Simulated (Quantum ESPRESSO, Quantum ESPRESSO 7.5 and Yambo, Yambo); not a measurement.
**A GW chain in Yambo: Te2W (2H monolayer)**

How does a plane-wave GW calculation on Te2W (2H monolayer) run from the first input to the gap?

Calculated with Quantum ESPRESSO 7.5 and Yambo 5.3.0; PBE and many-body steps on it, plane waves.

Most raw output is cut from this account.

## 1. The starting structure

The cell holds 3 atoms: 1 W and 2 Te. Cell: a = 3.563 Å, b = 3.563 Å, c = 17.000 Å, α = 90.0°, β = 90.0°, γ = 120.0°. Vacuum lies along c.

The structure was relaxed with PBE. The runs that relaxed it are not among those shown. Spin-orbit coupling is left out unless a step names it.

## 2. Ground state

This step: Quantum ESPRESSO 7.5; DFT, PBE, plane waves, norm-conserving pseudopotentials.

The ground-state density comes first.

pw.in

```
&control
  calculation = 'scf'
  prefix = 'x'
  outdir = 'o'
  pseudo_dir = 'pseudo'
/
&system
  ibrav = 0
  nat = 3
  ntyp = 2
  ecutwfc = 88.0
  nbnd = 36
  force_symmorphic = .true.
/
&electrons
  conv_thr = 1e-10
  electron_maxstep = 80
  mixing_beta = 0.5
/
ATOMIC_SPECIES
  W 183.84 W.upf
  Te 127.6 Te.upf
CELL_PARAMETERS angstrom
  3.5629573132 0.0000000002 0.0000000000
  -1.7814786568 3.0856115457 0.0000000000
  0.0000000000 0.0000000000 17.0000000000
ATOMIC_POSITIONS crystal
  W 0.3333333333 0.6666666667 0.5000000000
  Te 0.6666666667 0.3333333333 0.6068406642
  Te 0.6666666667 0.3333333333 0.3931593358
K_POINTS automatic
  12 12 1 0 0 0
```

The run is started by

```console
OMP_NUM_THREADS=1 mpirun -n 4 pw.x -nk 4 -in pw.in > pw.out
```

It took 67 s on 4 MPI ranks of Arm Neoverse V2, shared host; peak memory 0.94 GiB; 4.5 min of CPU time.

This step gave:

```
total energy               : -17329.6780 eV
gap                        : 1.053 eV
k of the valence top       : 0.3333, 0.3333, 0
k of the conduction bottom : 0.3333, 0.3333, 0
least direct gap           : 1.053 eV
```

The gap is direct, at (0.333, 0.333, 0.000).

## 3. Bands along the symmetry lines

Levels along a band path, at the cheap level, show where the edges lie and whether the meshes to come will hold them.

pw.in

```
&control
  calculation = 'bands'
  prefix = 'x'
  outdir = 'o'
  pseudo_dir = 'pseudo'
/
&system
  ibrav = 0
  nat = 3
  ntyp = 2
  ecutwfc = 88.0
  nbnd = 37
  force_symmorphic = .true.
/
&electrons
  conv_thr = 1e-9
  electron_maxstep = 80
  diago_full_acc = .true.
  diago_thr_init = 5e-6
/
ATOMIC_SPECIES
  W 183.84 W.upf
  Te 127.6 Te.upf
CELL_PARAMETERS angstrom
  3.5629573132 0.0000000002 0.0000000000
  -1.7814786568 3.0856115457 0.0000000000
  0.0000000000 0.0000000000 17.0000000000
ATOMIC_POSITIONS crystal
  W 0.3333333333 0.6666666667 0.5000000000
  Te 0.6666666667 0.3333333333 0.6068406642
  Te 0.6666666667 0.3333333333 0.3931593358
K_POINTS crystal
  25
  0.00000000 0.00000000 0.00000000 1
  0.06250000 0.00000000 0.00000000 1
  0.12500000 0.00000000 0.00000000 1
  0.18750000 0.00000000 0.00000000 1
  0.25000000 0.00000000 0.00000000 1
  0.31250000 0.00000000 0.00000000 1
  0.37500000 0.00000000 0.00000000 1
  0.43750000 0.00000000 0.00000000 1
  0.50000000 0.00000000 0.00000000 1
  0.47916667 0.04166667 0.00000000 1
  0.45833333 0.08333333 0.00000000 1
  0.43750000 0.12500000 0.00000000 1
  0.41666666 0.16666666 0.00000000 1
  0.39583333 0.20833333 0.00000000 1
  0.37500000 0.25000000 0.00000000 1
  0.35416666 0.29166666 0.00000000 1
  0.33333333 0.33333333 0.00000000 1
  0.29166666 0.29166666 0.00000000 1
  0.25000000 0.25000000 0.00000000 1
  0.20833333 0.20833333 0.00000000 1
  0.16666666 0.16666666 0.00000000 1
  0.12500000 0.12500000 0.00000000 1
  0.08333333 0.08333333 0.00000000 1
  0.04166667 0.04166667 0.00000000 1
  0.00000000 0.00000000 0.00000000 1
```

Wall time 19 s (4 MPI ranks); peak memory 0.69 GiB; 76 s of CPU time.

Numbers from this step:

```
gap                        : 1.053 eV
k of the valence top       : 0.3333, 0.3333, 0
k of the conduction bottom : 0.3333, 0.3333, 0
least direct gap           : 1.053 eV
```

The gap is 1.053 eV, as in the run before at this level.

Electronic bands along the path, in eV, zero at the top of the highest filled band:

```csv
point,band 28,band 29,band 30,band 31,band 32,band 33,band 34,band 35
Γ,-1.81,-0.91,-0.91,-0.51,3.01,3.01,3.27,3.27
halfway,-1.80,-1.41,-1.18,-0.89,1.57,2.18,2.37,3.63
M,-2.44,-1.81,-0.97,-0.56,1.70,2.02,2.88,3.39
halfway,-2.87,-2.46,-1.80,-0.31,1.55,2.25,2.61,3.54
K,-3.20,-3.17,-1.90,0.00,1.05,2.07,2.79,4.20
halfway,-2.64,-1.71,-1.08,-0.63,1.34,1.94,2.13,3.65
Γ,-1.81,-0.91,-0.91,-0.51,3.01,3.01,3.27,3.27
```

## 4. Empty states on the mesh, 6×6×1 mesh, 118 bands

The sums over transitions need many empty states on a uniform mesh; this step solves for them.

pw.in

```
&control
  calculation = 'nscf'
  prefix = 'x'
  outdir = 'o'
  pseudo_dir = 'pseudo'
/
&system
  ibrav = 0
  nat = 3
  ntyp = 2
  ecutwfc = 88.0
  nbnd = 118
  force_symmorphic = .true.
/
&electrons
  conv_thr = 1e-9
  electron_maxstep = 80
  diago_full_acc = .true.
  diago_thr_init = 5e-6
/
ATOMIC_SPECIES
  W 183.84 W.upf
  Te 127.6 Te.upf
CELL_PARAMETERS angstrom
  3.5629573132 0.0000000002 0.0000000000
  -1.7814786568 3.0856115457 0.0000000000
  0.0000000000 0.0000000000 17.0000000000
ATOMIC_POSITIONS crystal
  W 0.3333333333 0.6666666667 0.5000000000
  Te 0.6666666667 0.3333333333 0.6068406642
  Te 0.6666666667 0.3333333333 0.3931593358
K_POINTS automatic
  6 6 1 0 0 0
```

Run time: 51 s. Hardware: 4 MPI ranks; peak memory 1.2 GiB; 3.4 min of CPU time.

Numbers from this step:

```
gap                                                           : 1.053 eV
k of the valence top                                          : 0.3333, 0.3333, 0
k of the conduction bottom                                    : 0.3333, 0.3333, 0
least direct gap                                              : 1.053 eV
k points computed                                             : 7
lowest point of the top converged band, above the valence top : 31.82 eV
```

On this mesh the gap is 1.053 eV.

## 5. Conversion and set-up

This step: Yambo 5.3.0; conversion and set-up on PBE, plane waves, norm-conserving pseudopotentials.

The states are converted to the many-body program's format and the q mesh is built.

The run is started by

```console
(cd o/x.save; p2y > p2y.log; mv SAVE ../..); yambo > setup.log
```

## 6. Screening and self-energy, 6×6×1 mesh, 118 bands, screening to 108.8 eV

Now the one-shot GW correction: screening in the RPA, then the self-energy of the levels asked for.

This step: G0W0 on PBE, plane waves, norm-conserving pseudopotentials.

gw1.in

```
HF_and_locXC
gw0
dyson
ppa
em1d
rim_cut
rim_w
RandQpts= 3000000
RandGvec= 100 RL
CUTGeo= "slab z"
RandGvecW= 9 RL
EXXRLvcs= 88 Ry
VXCRLvcs= 352 Ry
Chimod= "HARTREE"
% BndsRnXp
 1 | 118 |
%
NGsBlkXp= 8 Ry
% LongDrXp
 1 | 1 | 0 |
%
% GbndRnge
 1 | 118 |
%
DysSolver= "n"
ExtendOut
PPAPntXp= 27.21138 eV
% QPkrange
 7 | 7 | 30 | 33 |
 1 | 1 | 30 | 33 |
%
```

The run is started by

```console
OMP_NUM_THREADS=2 mpirun -n 2 yambo -F gw1.in -J gw1 -C gw1 > gw1.log
```

This step gave:

* G0W0 gap on the points computed: 1.762 eV
* starting gap on the mesh: 1.053 eV
* k of the valence top: 0.3333, 0.3333, 0
* k of the conduction bottom: 0.3333, 0.3333, 0
* least direct G0W0 gap on the computed points: 1.762 eV
* Z at the valence top: 0.7327
* Z at the conduction bottom: 0.7273

The gap on the mesh goes from 1.05 eV to 1.76 eV, a correction of +0.71 eV.

Limits: finite bands, cutoff and mesh; no spin-orbit coupling. v1 is the top filled band, c1 the lowest empty one. The levels before and after the correction (eV, zero at the valence-band top of each column):

```csv
,conduction bottom,valence top
Kohn-Sham,1.05,0.00
G0W0,1.76,0.00
```

```csv
,level,energy (eV)
Kohn-Sham,(0.333 0.333 0) v2,-1.895
Kohn-Sham,(0.333 0.333 0) v1,0.000
Kohn-Sham,(0.333 0.333 0) c1,1.053
Kohn-Sham,(0.333 0.333 0) c2,2.066
G0W0,(0.333 0.333 0) v2,-2.303
G0W0,(0.333 0.333 0) v1,0.000
G0W0,(0.333 0.333 0) c1,1.762
G0W0,(0.333 0.333 0) c2,2.680
```

## 7. Where the time went

Times are wall times on the hardware named with each run, good to a factor of about two.

```csv
step,time,memory (GiB)
ground state,67 s,0.94
bands along the symmetry lines,19 s,0.69
empty states on the mesh,51 s,1.2
```

## 8. Outcome

```yaml
pbe_gap: 1.05 eV, direct
g0w0_gap_on_the_mesh: 1.76 eV
gw_settings: 6×6×1 mesh, 118 bands, screening to 108.8 eV, Godby-Needs plasmon pole
known_limits: not at the basis limit; no spin-orbit coupling
```

G0W0 moves the gap on the mesh from 1.05 eV to 1.76 eV (+0.71 eV), with Z of 0.73 and 0.73 at the edges. Only 2 of the mesh's irreducible points were corrected, so a valley elsewhere could overtake. The dearest step here is «screening and self-energy». Bands and cutoff are finite, so the gap is not at the basis limit. The miss can reach some tenths of an eV and take either sign; the mesh is an error of its own. In the G0W0 run levels were corrected at 2 k points alone, so a gap called «on the mesh» is the least over those, and an edge elsewhere would be missed. The many-body steps are scalar-relativistic: spin-orbit coupling is not in them.

[Paths, hosts, dates, memory and timing lines, banners, echoed tables and standing remarks are left out of the program output.]

[Logs are printed without paths, hosts, clocks, repeated set-up lines and the standing remarks that a program may print on its own settings, such as how far it seeks lower states.]

[Runs of the session that timed out or met a known fault of the program may be left out.]

[Hosts, paths, dates, database ids (printed as entryN), source tags and the programs' standing remarks are cut or masked in the printed files.]
